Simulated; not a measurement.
**SnGe (model cell, started as wurtzite): from the cell to its phonons**

Aim: the vibrations of SnGe (model cell, started as wurtzite), their spectra, and whether the structure is stable.

Method: DFT LDA, scalar-relativistic, plane waves, PAW.

This is a report of a sequence of runs, with most program output left out.

The structure was built from a prototype and need not be the compound's stable phase.

## (1) Starting point

The structure is hexagonal, space group P6_3mc (No. 186). Conventional cell: a = 4.191 Å, b = 4.191 Å, c = 6.843 Å, α = 90.00°, β = 90.00°, γ = 120.00°. Nearest to Ge lie 4 Sn at 2.57 Å. Nearest to Sn lie 4 Ge at 2.57 Å. Farther neighbours are not listed.

## (2) Bringing the structure to rest

The cell and atoms are relaxed, since residual forces and stress would shift the frequencies.

input.yaml

```yaml
crystal:
  lattice:
    - [4.19059, 0.0, 0.0]
    - [-2.09529, 3.62915, 0.0]
    - [0.0, 0.0, 6.84323]
  atoms:
    - { symbol: Ge, position: [0.333333, 0.666667, 0.0] }
    - { symbol: Ge, position: [0.666667, 0.333333, 0.5] }
    - { symbol: Sn, position: [0.333333, 0.666667, 0.375] }
    - { symbol: Sn, position: [0.666667, 0.333333, 0.875] }
kpoints:
  mp_grid: { grid: [12, 12, 6] }
hamiltonian:
  xc: lda
scf:
  occupations: { method: gaussian, width: 0.1 }
output:
  forces: true
  stress: true
  eigenvalues: true
  write_density: true
  write_potential: true
  elf: true
  volumetric_format: npy
relax:
  adjacent_minimum: "off"
  f_tol: 0.005
  max_steps: 80
  cell: { stress_tol: 0.05 }
```

Launch:

```console
dft run input.yaml --threads 4 --pin off --max-ram 7168MiB --backend cpu --events-out ev --progress --plain --runs-dir out
```

It took 34 s on 4 threads of Arm Neoverse V2, shared host; peak memory 0.57 GiB.

The steps of the relaxation:

```csv
step,energy less that of the first step (eV),largest force component (eV/Å),pressure (GPa),volume (Å³)
1,0.0000,0.0403,4.18,104.07
2,-0.0751,0.0406,-1.03,112.95
3,-0.0834,0.0288,-0.16,111.18
4,-0.0838,0.0027,0.00,110.87
5*,-0.0852,0.0027,-0.01,110.87
```

Relaxation steps marked * repeat the geometry before them on a plane-wave basis chosen anew for their cell, so energy and pressure can jump there.

Forces are held to the 12 operations that the run works with; a distortion that breaks them can't arise in this run.

```csv
"conventional cell, symmetrised",before,after,change
a (Å),4.191,4.268,+1.8 %
b (Å),4.191,4.268,+1.8 %
c (Å),6.843,7.027,+2.7 %
volume (Å³/atom),26.02,27.72,+6.5 %
```

Final coordinates:

```xyz
4
Lattice="4.2681 0.0000 0.0000 -2.1340 3.6963 0.0000 0.0000 0.0000 7.0275" Properties=species:S:1:pos:R:3 pbc="T T T"
Ge    0.0000    2.4642    0.0022
Ge    2.1340    1.2321    3.5159
Sn    0.0000    2.4642    2.6331
Sn    2.1340    1.2321    6.1469
```

This step gave:

- pressure: -0.005039 GPa
- volume per atom: 27.72 Å³
- gap on the k-mesh: 0 eV

ELF in the ac plane at fractional y = 0.333, with atoms of Ge and Sn within 0.2 Å of it. It is the smooth field of the valence electrons, not physical close to the nuclei.

Ten even steps from '_' (0.00) to '@' (0.65), each cell a mean:
```
%%%%####%%%%**==--::--==++##
%%######%%##++--..____::==**
##******##**++::______..==++
++======++++++--..____::==++
==::::::==++++==--::::==++++
::..__..::==++++++==++++++++
::______..==**##%%%%%%%%##==
::______..==##@@@@@@@@@@%%++
--......::++##############**
++--::::==****++--::--++**##
##++====**####==..____--**##
%%**++++##%%##==....__--**%%
%%**++++##@@%%++::..::==##@@
##++++++**%%@@##++==++**%%@@
**++++++**##%%##******##%%##
++++++++++++****++++++****++
====++====----::::::::::::--
--======--::....________....
::--====--....____________..
--======--::..............::
==++++++++==--------------==
**************++++==++++++**
%%##**####%%**++++++++++**##
```
Columns run along a (4.3 Å), rows up along c (7.0 Å). Atoms in or near the plane, at fractional coordinates: Ge at (0.67, 0.50), Sn at (0.67, 0.87).

Electrostatic potential energy in the ac plane at fractional y = 0.333, with atoms of Ge and Sn within 0.2 Å of it. With pseudopotentials it is smooth inside the atoms' cores, unlike the true potential.

Values in eV, 23 rows by 14 columns, each cell a mean:
```
  8   8   7   7   8   6   1  -9  -6   0  -4 -10  -2   5
  8   9   8   8   8   5  -4  -6   7  12  10  -2  -7   3
  8   9  10  10   9   4  -7  -1  12  12  12   3  -9   1
  9  10  11  10   9   5  -5  -5   8  12  10  -1  -8   2
  9  11  11  11  10   7   0  -9  -5   2  -2  -9  -3   5
 10  11  11  11  11   9   6  -1  -6  -8  -7  -3   4   8
 11  11  12  11  11  10   9   6   3   2   3   5   8  10
 11  11  12  12  11  10   9   6   4   2   3   6   8  10
 11  11  11  11  11  10   7   1  -7 -11  -9  -1   6   9
 10  11  11  11  10   8   3 -12 -22 -25 -24 -16  -1   7
  9  10  10  10   9   7  -1 -20 -26 -26 -26 -23  -7   5
  8   8   8   8   8   6  -2 -21 -26 -26 -26 -24  -8   5
  8   7   6   6   7   7   1 -15 -24 -26 -25 -19  -3   6
  7   6   4   5   7   7   5  -4 -14 -19 -16  -7   4   7
  7   6   4   5   7   8   8   6   3   0   2   5   8   8
  8   7   6   6   7   9  10   9   8   8   8   9  10   9
  9   8   8   8   9  10  11  11  11  11  11  11  11  10
 10  10   9  10  10  11  11  11  11  11  11  11  11  11
 11  11  10  10  11  11  11  11  11  11  11  11  11  11
 11  10  10  10  11  11  11  11  11  11  11  11  11  11
 10   9   9   9  10  10  10  10   9   9   9  10  10  10
  9   8   8   8   9   9   9   7   5   4   4   6   8   9
  8   8   7   7   8   8   6   1  -5  -8  -6  -1   5   8
```
Columns run along a (4.3 Å; values clipped at the 3rd and 97th percentile), rows up along c (7.0 Å). Atoms in or near the plane, at fractional coordinates: Ge at (0.67, 0.50), Sn at (0.67, 0.87).

Valence density in the ac plane at fractional y = 0.333, with atoms of Ge and Sn within 0.2 Å of it. It is the smooth field of the valence electrons, not physical close to the nuclei.

Ten steps, logarithmic in the rise over the least value, from '0' (0 e/Å³) to '9' (38 e/Å³), each cell a mean:
```
00000112344311
00000113566421
00000124677521
00000014676421
00000012454310
00000001222100
00000001111100
00000001111100
00000001222100
00000012454210
00000013798411
00000113798421
00000112576311
00000011232111
00000000111100
00000000000000
00000000000000
00000000000000
00000000000000
00000000000000
00000000000000
00000000000000
00000001121110
```
Columns run along a (4.3 Å), rows up along c (7.0 Å). Atoms in or near the plane, at fractional coordinates: Ge at (0.67, 0.50), Sn at (0.67, 0.87).

In this step the volume went from 26.02 to 27.72 Å³/atom.

## (3) Tight relaxation

Phonons need a cell at rest on their own settings, so the relaxation is repeated with tight tolerances on forces and stress, using the mesh and the filling of the phonon run that follows.

input.yaml

```yaml
crystal:
  lattice:
    - [4.2680964251, -2.9401e-06, 0.0]
    - [-2.1340456663, 3.6962814, 0.0]
    - [0.0, 0.0, 7.0274516333]
  atoms:
    - { symbol: Ge, position: [0.3333333333, 0.6666666667, 0.0003076193] }
    - { symbol: Ge, position: [0.6666666667, 0.3333333333, 0.5003076193] }
    - { symbol: Sn, position: [0.3333333333, 0.6666666667, 0.3746923807] }
    - { symbol: Sn, position: [0.6666666667, 0.3333333333, 0.8746923807] }
kpoints:
  mp_grid: { grid: [12, 12, 6] }
hamiltonian:
  xc: lda
scf:
  occupations: { method: methfessel_paxton, width: 0.15 }
output:
  forces: true
  stress: true
  eigenvalues: true
relax:
  adjacent_minimum: "off"
  f_tol: 0.001
  max_steps: 60
  cell: { stress_tol: 0.01 }
```

It took 24 s on 4 threads; peak memory 0.55 GiB; 92 s of CPU time.

Little changed from the start: no atom moved by 0.005 Å and no cell edge by 0.1 %.

This step gave:

| Item | Value |
| --- | --- |
| pressure | -1.57e-4 GPa |
| volume per atom | 27.71 Å³ |

The largest force component left is 0.020 meV/Å and the pressure is 0.000 GPa, within the tolerances set. The cell now holds 27.71 Å³/atom.

## (4) Modes at Γ

The zone centre comes first: it holds the modes that light can see, as far as symmetry allows. No field response is asked, since the mesh shows no gap.

input.yaml, the sections that differ from step 3:

```yaml
crystal:
  lattice:
    - [4.2680191662, -2.9401e-06, 0.0]
    - [-2.1340070369, 3.6962144918, 0.0]
    - [0.0, 0.0, 7.0269472293]
  atoms:
    - { symbol: Ge, position: [0.3333333333, 0.6666666667, 0.0002705026] }
    - { symbol: Ge, position: [0.6666666667, 0.3333333333, 0.5002705026] }
    - { symbol: Sn, position: [0.3333333333, 0.6666666667, 0.3747294974] }
    - { symbol: Sn, position: [0.6666666667, 0.3333333333, 0.8747294974] }
output:
  eigenvalues: true
phonons:
  method: dfpt
# kpoints, hamiltonian, scf: as in step 3
# relax: removed
```

Wall time 1.9 min (4 threads); peak memory 3 GiB; 7 min of CPU time.

Numbers from this step:

| Property | Result |
| --- | --- |
| sum-rule residual before enforcement | 6.26e-5 eV/Å² |
| point group | 6mm |
| highest optical mode at the zone centre (no LO-TO term) | 238.3 cm⁻¹ |
| lowest optical zone-centre mode | 36.97 cm⁻¹ |

Patterns of degenerate modes are one choice out of their space. Modes at Γ, with each element's share of the kinetic energy:

```
mode  frequency (cm⁻¹)  symmetry  Ge %  Sn %
   1               0.0  acoustic    38    62
   2               0.0  acoustic    38    62
   3               0.0  acoustic    38    62
   4              37.0        E2    37    63
   5              37.0        E2    37    63
   6             158.2        B1     9    91
   7             207.7        B1    91     9
   8             227.0        E2    62    38
   9             227.0        E2    62    38
  10             237.2        E1    62    38
  11             237.2        E1    62    38
  12             238.3        A1    62    38
```

Displacements in mode 5 (37.0 cm⁻¹), the largest set to 1:
```
Ge1  0.99 -0.16  0.00
Ge2 -0.99  0.16  0.00
Sn3 -1.00  0.16  0.00
Sn4  1.00 -0.16  0.00
```

Displacements in mode 12 (238.3 cm⁻¹), the largest set to 1:
```
Ge1  0.00  0.00  1.00
Ge2  0.00  0.00  1.00
Sn3  0.00  0.00 -0.61
Sn4  0.00  0.00 -0.61
```

Before it was imposed, the acoustic sum rule was missed by 6.3e-5 eV/Å². Small misses are needed for a sound result but don't prove that mesh and cutoff are converged. The lowest optical mode is real, 37.0 cm⁻¹.

## (5) Response at finite wavevector

The mesh has a single point along some directions, so zone-edge points there are not solved. Linear response on a 2×2×1 q mesh gives force constants as far as a supercell of that size would.

input.yaml, as its differences from that of step 4:

```diff
@@ -20 +20,9 @@
   method: dfpt
+  qmesh: [2, 2, 1]
+  temperatures: { t_max: 1000, t_step: 50 }
+  qpath:
+    path:
+      - [[0.0, 0.0, 0.0], [0.5, 0.0, 0.0], [0.33333333, 0.33333333, 0.0], [0.0, 0.0, 0.0], [0.0, 0.0, 0.5], [0.5, 0.0, 0.5], [0.33333333, 0.33333333, 0.5], [0.0, 0.0, 0.5]]
+      - [[0.5, 0.0, 0.5], [0.5, 0.0, 0.0]]
+      - [[0.33333333, 0.33333333, 0.5], [0.33333333, 0.33333333, 0.0]]
+    npoints: 10
```

It took 4.9 min on 4 threads; peak memory 3.7 GiB.

This step gave:

```
sum-rule residual before enforcement                          : 4.26e-5 eV/Å²
lowest mode on the q mesh (acoustic modes at Γ apart)         : 36.97 cm⁻¹
highest frequency at a solved wavevector (no LO-TO term at Γ) : 238.3 cm⁻¹
```

Frequencies (cm⁻¹) solved at each irreducible wavevector; negative means imaginary. Frequencies by wavevector, by row:

| q in reciprocal lattice units | star | mode 1 | mode 2 | mode 3 | mode 4 | mode 10 | mode 11 | mode 12 |
| --- | --- | --- | --- | --- | --- | --- | --- | --- |
| 0 0 0 | 1 | 0 | 0 | 0 | 37 | 237.2 | 237.2 | 238.3 |
| 0 -0.5 0 | 3 | 39.9 | 47.2 | 69 | 72.3 | 226.2 | 231.4 | 233.4 |

Symmetry leaves 2 wavevectors to solve. The lowest mode among them, the acoustic zeros apart, lies at Γ and is real, 37.0 cm⁻¹.

## (6) Isotope substitution, element Ge, natural mass 72.63 amu

An isotope changes the mass and not the force constants, so no new electronic calculation is needed; the shifts show which modes move this element.

The same force constants with the mass of Ge changed from 72.630 to 75.921 u (phonopy, no LO-TO term). Both lists are sorted by frequency; levels can cross, so a row need not hold one and the same mode. Modes under 3 cm⁻¹ are left out. Isotope shifts, by row:

```csv
q,rank,natural mass (cm⁻¹),changed mass (cm⁻¹)
0 0 0,4,36.97,36.66
0 0 0,5,36.97,36.66
0 0 0,6,158.2,157.9
0 0 0,7,207.7,203.6
0 0 0,8,227,223.9
0 0 0,9,227,223.9
0 0 0,10,237.2,234
0 0 0,11,237.2,234
0 0 0,12,238.3,235
0 -0.5 0,1,39.94,39.61
0 -0.5 0,2,47.16,46.77
0 -0.5 0,3,69,68.47
0 -0.5 0,4,72.28,71.73
0 -0.5 0,5,132.8,132
0 -0.5 0,6,150.8,150.5
0 -0.5 0,7,195.8,191.8
0 -0.5 0,8,202.4,199.2
0 -0.5 0,9,222.9,219.8
0 -0.5 0,10,226.2,223
0 -0.5 0,11,231.4,228.3
0 -0.5 0,12,233.4,230.1
```

A mode of this element alone would shift by -2.19 %. The highest zone-centre frequency without the field goes from 238.3 to 235.0 cm⁻¹ (-1.4 %). The product of the frequency ratios over all optical modes at Γ is 0.898; the product rule, (m/m′)^(3k/2) (M′/M)^(3/2) with k = 2 such atoms and M the mass of the cell, gives 0.898.

## (7) Isotope substitution, element Sn, natural mass 118.71 amu

The same for Sn, from 118.71 to 123.91 u.

A mode of this element alone would shift by -2.12 %. The highest zone-centre frequency without the field goes from 238.3 to 236.3 cm⁻¹ (-0.8 %). The product of the frequency ratios over all optical modes at Γ is 0.915; the product rule, (m/m′)^(3k/2) (M′/M)^(3/2) with k = 2 such atoms and M the mass of the cell, gives 0.915.

## (8) What came out

```yaml
space_group_after_relaxation_within_0p01_a: P6_3mc
volume_per_atom: 27.7 Å³
electronic_character: no gap on this mesh
highest_optical_mode_at_the_zone_centre_no_lo_to_term: 238 cm⁻¹
lowest_optical_zone_centre_mode: 37.0 cm⁻¹
lowest_mode_on_the_q_mesh_acoustic_modes_at_gamma_apart: 37.0 cm⁻¹
imaginary_modes_on_the_2x2x1_q_mesh: none
```

The structure is a minimum as far as tested: no mode is imaginary at the 2 irreducible wavevectors of the 2×2×1 mesh, and the softest away from the acoustic zeros lies at 37 cm⁻¹. The optical modes at Γ span 37 to 238 cm⁻¹. The q mesh is too sparse to interpolate, so only the solved wavevectors are given. Where the functional closes the gap at Γ, the partly filled states at that one point of a Γ-centred mesh soften the zone-centre modes by up to a few per cent. With no gap, or one that is small against the smearing, the frequencies hang on the k mesh and the smearing, most of all near Kohn anomalies. Spin-orbit coupling is left out, which can matter for the heavy elements here. The starting cell was built on a prototype and not taken from a measurement, so the phase need not exist. These are harmonic frequencies at zero temperature: anharmonic shifts, linewidths and thermal expansion are left out.

[Logs are printed without paths, hosts, clocks, repeated set-up lines and the standing remarks that a program may print on its own settings, such as how far it seeks lower states.]

[Hosts, paths, dates, database ids (printed as entryN), source tags and the programs' standing remarks are cut or masked in the printed files.]
